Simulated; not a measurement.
# Y on Co(0001): change of the work function

How does one ordered layer of Y (top site) change the work function of Co(0001), and what dipole does each adsorbate carry?

Main program and level: unnamed code; plane-wave DFT, PBE, built-in PAW, in the first sound run; inputs show where later runs differ.

This is a report of a sequence of runs, with most program output left out.

### 1. Set-up

The cell holds 4 atoms: 4 Co. Its edges and angles: a = 2.510 Å, b = 2.510 Å, c = 24.107 Å, α = 90.0°, β = 90.0°, γ = 60.0°. Vacuum lies along c.

### 2. The clean slab

The bare slab comes first, as the zero from which every change is counted. The two lowest layers are held at bulk places and the upper ones relax. The dipole correction removes the false field that a one-sided slab makes across the periodic vacuum, so each face gets a flat vacuum level of its own.

input.yaml reads:

```yaml
crystal:
  lattice:
    - [2.51, 0.0, 0.0]
    - [1.255, 2.1737237635, 0.0]
    - [0.0, 0.0, 24.10683]
  atoms:
    - { symbol: Co, position: [0.6666666667, 0.6666666667, 0.3733381784], spin: 1.7 }
    - { symbol: Co, position: [0.0, 0.0, 0.4577793928], spin: 1.7 }
    - { symbol: Co, position: [0.6666666667, 0.6666666667, 0.5422206072], spin: 1.7 }
    - { symbol: Co, position: [0.0, 0.0, 0.6266618216], spin: 1.7 }
magnetization:
  spin_polarized: true
kpoints:
  mp_grid: { grid: [14, 14, 1] }
hamiltonian:
  xc: pbe
scf:
  occupations: { method: fermi_dirac, width: 0.1 }
  convergence: { dr2_threshold: 1.0e-08 }
efield:
  axis: 3
  dipole_correction: true
  ramp_position: 0.97
  ramp_width: 0.06
relax:
  f_tol: 0.02
  max_steps: 60
  constraints: [{ sites: [0, 1] }]
output:
  write_potential: true
  write_density: true
  volumetric_format: npy
```

The run is started by

```
$ dft run input.yaml --threads 4 --pin off --max-ram 12288MiB --backend cpu --events-out ev --progress --plain --runs-dir out
```

Run time: 53 s. Hardware: 4 threads of Intel Xeon Platinum 8259CL at 2.50GHz (Skylake/Cascade Lake), shared host; peak memory 0.64 GiB.

The steps of the relaxation:

| step | energy less that of the first step (eV) | largest force component (eV/Å) |
| --- | --- | --- |
| 1 | 0.0000 | 0.4824 |
| 2 | -0.0152 | 0.3175 |
| 3 | -0.0230 | 0.0621 |
| 4 | -0.0233 | 0.0061 |

Forces are held to the 6 operations that the run works with; a distortion that breaks them can't arise in this run.

The atoms that moved most (Å):

| atom | dx | dy | dz | length |
| --- | --- | --- | --- | --- |
| Co4 | 0.000 | 0.000 | -0.078 | 0.078 |
| Co3 | 0.000 | 0.000 | 0.011 | 0.011 |

Numbers from this step:

| Item | Value |
| --- | --- |
| energy at zero smearing | -20503.1207 eV |
| total moment | 6.774 μB |
| site moments | 1.807, 1.747, 1.732, 1.781 μB |
| work function, upper face | 4.929 eV |
| work function, lower face | 4.991 eV |
| dipole along the normal | 0.001869 e·Å |
| step between the vacuum levels | -0.06197 eV |

Running mean over 2.03561 Å of the planar mean; the ramp of the sawtooth is left out. Table of electron's electrostatic potential energy less the Fermi level by z:

| z (Å) | electron's electrostatic potential energy less the Fermi level (eV) |
| --- | --- |
| 3 | 4.99 |
| 4 | 4.99 |
| 5 | 4.99 |
| 6 | 4.93 |
| 7 | 4.21 |
| 8 | -3.45 |
| 9 | -10.3 |
| 10 | -10.5 |
| 11 | -10.6 |
| 12 | -10.4 |
| 13 | -10.6 |
| 14 | -11.5 |
| 15 | -10.4 |
| 16 | -3.82 |
| 17 | 4.09 |
| 18 | 4.86 |
| 19 | 4.92 |
| 20 | 4.93 |
| 21 | 4.93 |

Site moment by atom:

| atom | site moment (μB) |
| --- | --- |
| Co1 | 1.81 |
| Co2 | 1.75 |
| Co3 | 1.73 |
| Co4 | 1.78 |

The relaxation took 4 steps and lowered the energy by 0.023 eV; the largest force on the free atoms ends at 0.0061 eV/Å.

The work function of the upper face is 4.93 eV.

### 3. The covered slab

System of this step: Y/Co(0001). The cell holds 17 atoms: 16 Co and 1 Y. Its edges and angles: a = 5.020 Å, b = 5.020 Å, c = 27.347 Å, α = 90.0°, β = 90.0°, γ = 60.0°. Vacuum lies along c.

The clean slab as it ended is repeated in the plane and the adsorbate is set on one face; the cell's size fixes the coverage, and the k-mesh shrinks with it to keep the sampling density about even. Adsorbate and upper layers relax, since the dipole depends on the height.

input.yaml reads:

```yaml
crystal:
  lattice:
    - [5.02, 0.0, 0.0]
    - [2.51, 4.347447527, 0.0]
    - [0.0, 0.0, 27.3465142397]
  atoms:
    - { symbol: Co, position: [0.3333333333, 0.3333333333, 0.3291095867], spin: 1.81 }
    - { symbol: Co, position: [0.0, 0.0, 0.4035472274], spin: 1.75 }
    - { symbol: Co, position: [0.3333333333, 0.3333333333, 0.4783861223], spin: 1.73 }
    - { symbol: Co, position: [0.0, 0.0, 0.549558679], spin: 1.78 }
    - { symbol: Co, position: [0.3333333333, 0.8333333333, 0.3291095867], spin: 1.81 }
    - { symbol: Co, position: [0.0, 0.5, 0.4035472274], spin: 1.75 }
    - { symbol: Co, position: [0.3333333333, 0.8333333333, 0.4783861223], spin: 1.73 }
    - { symbol: Co, position: [0.0, 0.5, 0.549558679], spin: 1.78 }
    - { symbol: Co, position: [0.8333333333, 0.3333333333, 0.3291095867], spin: 1.81 }
    - { symbol: Co, position: [0.5, 0.0, 0.4035472274], spin: 1.75 }
    - { symbol: Co, position: [0.8333333333, 0.3333333333, 0.4783861223], spin: 1.73 }
    - { symbol: Co, position: [0.5, 0.0, 0.549558679], spin: 1.78 }
    - { symbol: Co, position: [0.8333333333, 0.8333333333, 0.3291095867], spin: 1.81 }
    - { symbol: Co, position: [0.5, 0.5, 0.4035472274], spin: 1.75 }
    - { symbol: Co, position: [0.8333333333, 0.8333333333, 0.4783861223], spin: 1.73 }
    - { symbol: Co, position: [0.5, 0.5, 0.549558679], spin: 1.78 }
    - { symbol: "Y", position: [0.0, 0.0, 0.6708904133] }
magnetization:
  spin_polarized: true
kpoints:
  mp_grid: { grid: [7, 7, 1] }
hamiltonian:
  xc: pbe
scf:
  occupations: { method: fermi_dirac, width: 0.1 }
  convergence: { dr2_threshold: 1.0e-08 }
efield:
  axis: 3
  dipole_correction: true
  ramp_position: 0.97
  ramp_width: 0.06
relax:
  f_tol: 0.02
  max_steps: 60
  constraints: [{ sites: [0, 1, 4, 5, 8, 9, 12, 13] }]
output:
  bader: true
  dos: { projected: true, e_range: [-8, 4] }
  write_potential: true
  write_density: true
  volumetric_format: npy
  elf: true
```

Run time: 19 min. Hardware: 4 threads; peak memory 3.5 GiB.

The steps of the relaxation:

| step | energy less that of the first step (eV) | largest force component (eV/Å) |
| --- | --- | --- |
| 1 | 0.0000 | 1.8199 |
| 2 | -0.4058 | 2.0349 |
| 3 | -0.8749 | 2.1661 |
| 4 | -1.3017 | 2.1382 |
| 5 | -1.7262 | 1.6826 |
| 6 | -1.9951 | 0.7708 |
| 7 | -2.1354 | 0.3988 |
| 8 | -2.1565 | 0.1838 |
| 9 | -2.1581 | 0.0193 |

Forces are held to the 6 operations that the run works with; a distortion that breaks them can't arise in this run.

The atoms that moved most (Å):

| atom | dx | dy | dz | length |
| --- | --- | --- | --- | --- |
| Y17 | 0.000 | 0.000 | -1.230 | 1.230 |
| Co4 | 0.000 | 0.000 | -0.167 | 0.167 |
| Co16 | -0.004 | -0.002 | 0.089 | 0.089 |
| Co12 | 0.000 | 0.004 | 0.089 | 0.089 |
| Co8 | 0.004 | -0.002 | 0.089 | 0.089 |
| Co15 | -0.028 | -0.016 | -0.030 | 0.044 |
| Co11 | 0.000 | 0.032 | -0.030 | 0.044 |
| Co7 | 0.028 | -0.016 | -0.030 | 0.044 |

The relaxed structure:

```cif
data_structure
_symmetry_space_group_name_H-M 'P 1'
_symmetry_Int_Tables_number 1
_cell_length_a 5.0200
_cell_length_b 5.0200
_cell_length_c 27.3465
_cell_angle_alpha 90.000
_cell_angle_beta 90.000
_cell_angle_gamma 60.000
_cell_volume 596.82
loop_
_atom_site_label
_atom_site_type_symbol
_atom_site_fract_x
_atom_site_fract_y
_atom_site_fract_z
_atom_site_occupancy
Co1 Co 0.33333 0.33333 0.32911 1
Co2 Co 0.00000 0.00000 0.40355 1
Co3 Co 0.33333 0.33333 0.47882 1
Co4 Co 0.00000 0.00000 0.54346 1
Co5 Co 0.33333 0.83333 0.32911 1
Co6 Co 0.00000 0.50000 0.40355 1
Co7 Co 0.34075 0.82962 0.47730 1
Co8 Co 0.00097 0.49952 0.55280 1
Co9 Co 0.83333 0.33333 0.32911 1
Co10 Co 0.50000 0.00000 0.40355 1
Co11 Co 0.82962 0.34075 0.47730 1
Co12 Co 0.49952 0.00097 0.55280 1
Co13 Co 0.83333 0.83333 0.32911 1
Co14 Co 0.50000 0.50000 0.40355 1
Co15 Co 0.82962 0.82962 0.47730 1
Co16 Co 0.49952 0.49952 0.55280 1
Y17 Y 0.00000 0.00000 0.62591 1
```

Numbers from this step:

```
energy at zero smearing        : -85861.8726 eV
total moment                   : 25.42 μB
work function, upper face      : 2.548 eV
work function, lower face      : 4.979 eV
dipole along the normal        : 0.2932 e·Å
step between the vacuum levels : -2.431 eV
```

Running mean over 2.03561 Å of the planar mean; the ramp of the sawtooth is left out. Electron's electrostatic potential energy less the Fermi level against z:

z (Å), electron's electrostatic potential energy less the Fermi level (eV) and a bar from the least value:
```
      3.5        5.0 ##############################
      4.0        5.0 ##############################
      4.5        5.0 ##############################
      5.0        5.0 ##############################
      5.5        5.0 ##############################
      6.0        4.9 ##############################
      6.5        4.8 ##############################
      7.0        4.2 #############################
      7.5        1.9 ########################
      8.0       -3.5 ##############
      8.5       -8.6 #####
      9.0      -10.3 #
      9.5      -10.5 #
     10.0      -10.5 #
     10.5      -10.5 #
     11.0      -10.6 #
     11.5      -10.6 #
     12.0      -10.6 #
     12.5      -10.6 #
     13.0      -10.6 #
     13.5      -10.9 
     14.0      -11.0 
     14.5      -10.7 #
     15.0      -10.5 #
     15.5       -9.8 ##
     16.0       -7.1 #######
     16.5       -4.2 #############
     17.0       -3.2 ###############
     17.5       -2.9 ###############
     18.0       -1.6 ##################
     18.5        0.3 #####################
     19.0        1.6 ########################
     19.5        2.1 #########################
     20.0        2.4 #########################
     20.5        2.5 #########################
     21.0        2.5 #########################
     21.5        2.5 #########################
     22.0        2.5 #########################
     22.5        2.5 #########################
     23.0        2.5 #########################
     23.5        2.5 #########################
     24.0        2.5 #########################
```

The density of states has structure finer than the step of the table below, so its rows give means over 0.25 eV, whole bins alone (the curve runs from -8 to 1.98 eV). Peaks (eV: height): total -2.410: 58.7, -2.260: 53.3, -2.110: 53.2, -1.590: 54.1, -1.080: 55.2, -0.870: 62.7, -0.810: 58.5; up -3.550: 34.5, -2.980: 34.0, -2.380: 34.2, -2.050: 37.6, -1.620: 34.7, -1.080: 32.9, -0.870: 34.5; down -2.260: 31.2, -2.110: 34.2, -0.900: 37.2, -0.330: 31.5, 0.060: 31.6, 0.870: 28.2, 1.080: 41.8.

The density of states by energy, zero at the Fermi level; means over each step; values in states/eV a cell:

| energy (eV) | total | up | down |
| --- | --- | --- | --- |
| -7.75 | 0.877 | 0.444 | 0.433 |
| -7.50 | 0.950 | 0.482 | 0.468 |
| -7.25 | 1.17 | 0.617 | 0.557 |
| -7.00 | 2.10 | 1.07 | 1.03 |
| -6.75 | 2.10 | 1.12 | 0.975 |
| -6.50 | 2.05 | 1.12 | 0.923 |
| -6.25 | 2.85 | 1.56 | 1.29 |
| -6.00 | 1.36 | 0.556 | 0.800 |
| -5.75 | 2.31 | 1.61 | 0.702 |
| -5.50 | 5.44 | 3.02 | 2.41 |
| -5.25 | 3.60 | 1.75 | 1.85 |
| -5.00 | 6.75 | 5.42 | 1.34 |
| -4.75 | 9.71 | 8.23 | 1.48 |
| -4.50 | 15.4 | 11.2 | 4.19 |
| -4.25 | 18.0 | 15.5 | 2.49 |
| -4.00 | 15.8 | 9.88 | 5.88 |
| -3.75 | 20.3 | 15.7 | 4.58 |
| -3.50 | 29.4 | 22.1 | 7.29 |
| -3.25 | 20.8 | 10.9 | 9.92 |
| -3.00 | 29.5 | 19.7 | 9.81 |
| -2.75 | 31.7 | 20.1 | 11.6 |
| -2.50 | 38.3 | 28.2 | 10.0 |
| -2.25 | 42.3 | 24.0 | 18.3 |
| -2.00 | 32.4 | 21.5 | 10.9 |
| -1.75 | 26.1 | 16.3 | 9.77 |
| -1.50 | 39.6 | 22.7 | 16.9 |
| -1.25 | 41.0 | 22.6 | 18.5 |
| -1.00 | 48.0 | 24.6 | 23.3 |
| -0.75 | 44.1 | 22.2 | 21.9 |
| -0.50 | 23.8 | 6.07 | 17.7 |
| -0.25 | 18.5 | 3.57 | 15.0 |
| 0.00 | 19.1 | 3.01 | 16.1 |
| 0.25 | 20.5 | 4.56 | 16.0 |
| 0.50 | 19.0 | 2.51 | 16.5 |
| 0.75 | 24.9 | 4.11 | 20.8 |
| 1.00 | 34.3 | 4.17 | 30.1 |
| 1.25 | 17.0 | 3.85 | 13.2 |
| 1.50 | 11.6 | 4.45 | 7.17 |
| 1.75 | 8.52 | 3.07 | 5.45 |

Projected DOS per atom over height of the atomic layer and energy from the Fermi level. Layers: Co4 Co4 Co4 Co4 Y from below.

Ten even steps from '_' (0.01 states/eV) to '@' (3.26 states/eV), each cell a mean:
```
______..@@
::--::..**
++++++==**
==::::--==
--::------
========..
@@@@@@%%..
%%**++##::
++====++--
%%****##::
**++++##::
--======__
--======__
::----::__
..::--..__
__....____
__________
__________
__________
__________
__________
__________
```
Columns: height of the atomic layer (Å) from 9 to 17.1; rows upwards: energy from the Fermi level (eV) from -7.96 to 1.95.

Projected DOS per atom, spin up over height of the atomic layer and energy from the Fermi level. Layers: Co4 Co4 Co4 Co4 Y from below.

Ten even steps from '_' (0.00 states/eV) to '@' (1.96 states/eV), each cell a mean:
```
________##
________**
________++
________--
____..__::
..::::::..
**@@@@**..
%%++++**::
##++++**..
@@****%%..
%%****##..
------==__
======++__
--====--__
..--==::__
..::::..__
__________
__________
__________
__________
__________
__________
```
Columns: height of the atomic layer (Å) from 9 to 17.1; rows upwards: energy from the Fermi level (eV) from -7.96 to 1.95.

Projected DOS per atom, spin down over height of the atomic layer and energy from the Fermi level. Layers: Co4 Co4 Co4 Co4 Y from below.

Values in states/eV, 22 rows by 5 columns, each cell a mean:
```
0.25 0.22 0.25 0.29 1.76
0.64 0.86 0.80 0.52 0.89
1.55 1.69 1.59 1.18 0.80
1.20 0.77 0.76 1.12 0.76
0.93 0.68 0.81 0.93 0.63
1.19 1.10 1.07 1.05 0.42
1.92 1.15 1.27 1.32 0.32
1.08 0.95 0.80 1.09 0.44
0.42 0.50 0.55 0.68 0.66
0.86 0.92 0.79 0.84 0.63
0.37 0.59 0.66 0.86 0.30
0.43 0.69 0.68 0.51 0.10
0.22 0.41 0.44 0.32 0.10
0.18 0.30 0.33 0.21 0.07
0.15 0.19 0.21 0.18 0.07
0.08 0.08 0.09 0.09 0.04
0.09 0.12 0.13 0.10 0.04
0.04 0.06 0.06 0.04 0.01
0.05 0.08 0.07 0.06 0.02
0.05 0.08 0.07 0.05 0.01
0.02 0.05 0.05 0.02 0.00
0.01 0.04 0.04 0.01 0.00
```
Columns: height of the atomic layer (Å) from 9 to 17.1; rows upwards: energy from the Fermi level (eV) from -7.96 to 1.95.

Site moment by atom:

| atom | site moment (μB) |
| --- | --- |
| Co1 | 1.81 |
| Co2 | 1.74 |
| Co3 | 1.70 |
| Co4 | 0.92 |
| Co5 | 1.81 |
| Co6 | 1.73 |
| Co7 | 1.67 |
| Co8 | 1.70 |
| Co9 | 1.81 |
| Co10 | 1.73 |
| Co11 | 1.67 |
| Co12 | 1.70 |
| Co13 | 1.81 |
| Co14 | 1.73 |
| Co15 | 1.67 |
| Co16 | 1.70 |
| Y17 | -0.09 |

Spin density in the ca plane at fractional y = 0.000, with atoms of Co and Y within 0.2 Å of it.

Ten even steps from '0' (0.0 e/Å³) to '9' (5.3 e/Å³), each cell a mean:
```
00000001530000000012000000000000000000000000
00000000000000000000000000000000000000000000
00000000000000000000000000000000000000000000
00000000000000000000000000000000000000000000
00000000000000000000000000000000000000000000
00000001530000000014400000000000000000000000
00000002950000000018710000000000000000000000
00000000110000000001100000000000000000000000
00000000000000000000000000000000000000000000
00000000000000000000000000000000000000000000
00000000000000000000000000000000000000000000
00000000110000000001000000000000000000000000
00000002950000000035000000000000000000000000
```
Columns run along c (16.0 Å, from fractional 0.30 to 0.88 of the cell), rows up along a (5.0 Å). Atoms in or near the plane, at fractional coordinates: Co at (0.40, 0.00), Co at (0.54, 0.00), Co at (0.40, 0.50), Co at (0.55, 0.50), Y at (0.63, 0.00).

Valence density in the ca plane at fractional y = 0.000, with atoms of Co and Y within 0.2 Å of it. It is the smooth field of the valence electrons, not physical close to the nuclei.

Ten steps, logarithmic in the rise over the least value, from '0' (0 e/Å³) to '9' (40 e/Å³), each cell a mean:
```
00111126873111111478622344431000000000000000
01111113431111111234211233310000000000000000
01221111111112221111110011100000000000000000
01221111111112221111110000000000000000000000
01111113431111111124320000000000000000000000
00111126873111111258841000000000000000000000
00111137984111111269951000000000000000000000
01111124652111111146631000000000000000000000
01221111221112211112210000000000000000000000
01332111111112321111110000000000000000000000
01221111221112211122111122210000000000000000
01111124652111111356421244421000000000000000
00111137984111111599732344431000000000000000
```
Columns run along c (16.0 Å, from fractional 0.30 to 0.88 of the cell), rows up along a (5.0 Å). Atoms in or near the plane, at fractional coordinates: Co at (0.40, 0.00), Co at (0.54, 0.00), Co at (0.40, 0.50), Co at (0.55, 0.50), Y at (0.63, 0.00).

ELF in the ca plane at fractional y = 0.000, with atoms of Co and Y within 0.2 Å of it. It is the smooth field of the valence electrons, not physical close to the nuclei.

Ten even steps from '0' (0.00) to '9' (0.96), each cell a mean:
```
33323225972233232378523787885234431000000000
22111212321221122123222478862123321000000000
11221222222211212222232124310112210000000000
11221222222211212322223210000111100000000000
22111212321221112222212222111111000000000000
33323225972232233248841233322211000000000000
44333227983233332259951233332211000000000000
32222213642222222235521233222111000000000000
11111221112211112211112211000111100000000000
11221232223212212322333111100111110000000000
11111221112211112211232257631122211000000000
32222213642222222256322688874233321000000000
44333227983233331499623775785334431100000000
```
Columns run along c (16.0 Å, from fractional 0.30 to 0.88 of the cell), rows up along a (5.0 Å). Atoms in or near the plane, at fractional coordinates: Co at (0.40, 0.00), Co at (0.54, 0.00), Co at (0.40, 0.50), Co at (0.55, 0.50), Y at (0.63, 0.00).

The relaxation took 9 steps and lowered the energy by 2.2 eV; the largest force on the free atoms ends at 0.019 eV/Å.

By hand: a sheet of dipoles makes a step −p/(ε₀A) in the electron's potential. With e/ε₀ = 180.95 V·Å, p = 0.2932 e·Å and A = 21.82 Å², that is −180.95 × (0.2932) / 21.82 = -2.431 eV, and the two vacuum levels of the run differ by -2.431 eV.

The covered face has 2.55 eV, -2.38 eV against the clean one; the bare back face has moved by -0.01 eV, a measure of how thin the slab is.

### 4. Work function against coverage

This step: plane-wave DFT, PBE, built-in PAW; work function against coverage.

The runs are now put side by side.

Numbers from this step:

```
work function of the clean face     : 4.929 eV
largest change of the work function : -2.382 eV
```

Table of work function of the covered face by coverage:

| coverage (adsorbates/nm²) | work function of the covered face (eV) |
| --- | --- |
| 0.00 | 4.93 |
| 4.58 | 2.55 |

The dipole per adsorbate comes from the change of the cell's dipole. Coverage, by row:

| coverage (1/nm²) | coverage (ML) | work function (eV) | change (eV) | dipole per adsorbate, positive end outwards (debye) | mean height of the added atoms over the highest substrate atom (Å) |
| --- | --- | --- | --- | --- | --- |
| 4.582 | 0.25 | 2.548 | -2.382 | 1.372 | 2 |

### 5. The 0.25 ML cell at another level of theory, cutoff 420 eV, functional revpbe

This step: plane-wave DFT, revPBE, built-in PAW.

The geometry is kept and the functional is revPBE.

input.yaml reads:

```yaml
crystal:
  lattice:
    - [5.02, 0.0, 0.0]
    - [2.51, 4.347447527, 0.0]
    - [0.0, 0.0, 27.3465142397]
  atoms:
    - { symbol: Co, position: [0.3333333333, 0.3333333333, 0.3291095867], spin: 1.7 }
    - { symbol: Co, position: [0.0, 0.0, 0.4035472274], spin: 1.7 }
    - { symbol: Co, position: [0.3333333333, 0.3333333333, 0.4788160546], spin: 1.7 }
    - { symbol: Co, position: [0.0, 0.0, 0.5434633107], spin: 1.7 }
    - { symbol: Co, position: [0.3333333333, 0.8333333333, 0.3291095867], spin: 1.7 }
    - { symbol: Co, position: [0.0, 0.5, 0.4035472274], spin: 1.7 }
    - { symbol: Co, position: [0.3407521014, 0.8296239493, 0.4773021214], spin: 1.7 }
    - { symbol: Co, position: [0.0009673356, 0.4995163322, 0.5527955118], spin: 1.7 }
    - { symbol: Co, position: [0.8333333333, 0.3333333333, 0.3291095867], spin: 1.7 }
    - { symbol: Co, position: [0.5, 0.0, 0.4035472274], spin: 1.7 }
    - { symbol: Co, position: [0.8296239493, 0.3407521014, 0.4773021214], spin: 1.7 }
    - { symbol: Co, position: [0.4995163322, 0.0009673356, 0.5527955118], spin: 1.7 }
    - { symbol: Co, position: [0.8333333333, 0.8333333333, 0.3291095867], spin: 1.7 }
    - { symbol: Co, position: [0.5, 0.5, 0.4035472274], spin: 1.7 }
    - { symbol: Co, position: [0.8296239493, 0.8296239493, 0.4773021214], spin: 1.7 }
    - { symbol: Co, position: [0.4995163322, 0.4995163322, 0.5527955118], spin: 1.7 }
    - { symbol: "Y", position: [0.0, 0.0, 0.6259139017] }
magnetization:
  spin_polarized: true
kpoints:
  mp_grid: { grid: [7, 7, 1] }
hamiltonian:
  xc: revpbe
scf:
  occupations: { method: fermi_dirac, width: 0.1 }
  convergence: { dr2_threshold: 1.0e-08 }
efield:
  axis: 3
  dipole_correction: true
  ramp_position: 0.97
  ramp_width: 0.06
output:
  write_potential: true
  write_density: true
  volumetric_format: npy
```

The job ended after 2.2 min (4 threads; peak memory 3.5 GiB).

Numbers from this step:

```yaml
energy_at_zero_smearing: -85922.8954 eV
total_moment: 25.59 μB
work_function_upper_face: 2.448 eV
work_function_lower_face: 4.831 eV
dipole_along_the_normal: 0.2875 e·Å
step_between_the_vacuum_levels: -2.384 eV
```

Site moment by atom:

| atom | site moment (μB) |
| --- | --- |
| Co1 | 1.82 |
| Co2 | 1.75 |
| Co3 | 1.72 |
| Co4 | 0.95 |
| Co5 | 1.82 |
| Co6 | 1.74 |
| Co7 | 1.68 |
| Co8 | 1.72 |
| Co9 | 1.82 |
| Co10 | 1.74 |
| Co11 | 1.68 |
| Co12 | 1.72 |
| Co13 | 1.82 |
| Co14 | 1.74 |
| Co15 | 1.68 |
| Co16 | 1.72 |
| Y17 | -0.10 |

The work function comes to 2.45 eV, -0.10 eV from the first level.

(Continued in part 2 of 2.)

[Logs are printed without paths, hosts, clocks, repeated set-up lines and the standing remarks that a program may print on its own settings, such as how far it seeks lower states.]

[Hosts, paths, dates, database ids (printed as entryN), source tags and the programs' standing remarks are cut or masked in the printed files.]

[Maps of the electrostatic potential energy from the program leave out the sawtooth potential of an applied field or a dipole correction, so their vacuum need not be flat; planar profiles and work functions include it.]

[The density of states shown here was stored with 400 of the rows of the run's finer table, so its peaks can read low, often by over a quarter, or be missed, and its means over a window can be off by a tenth or more.]
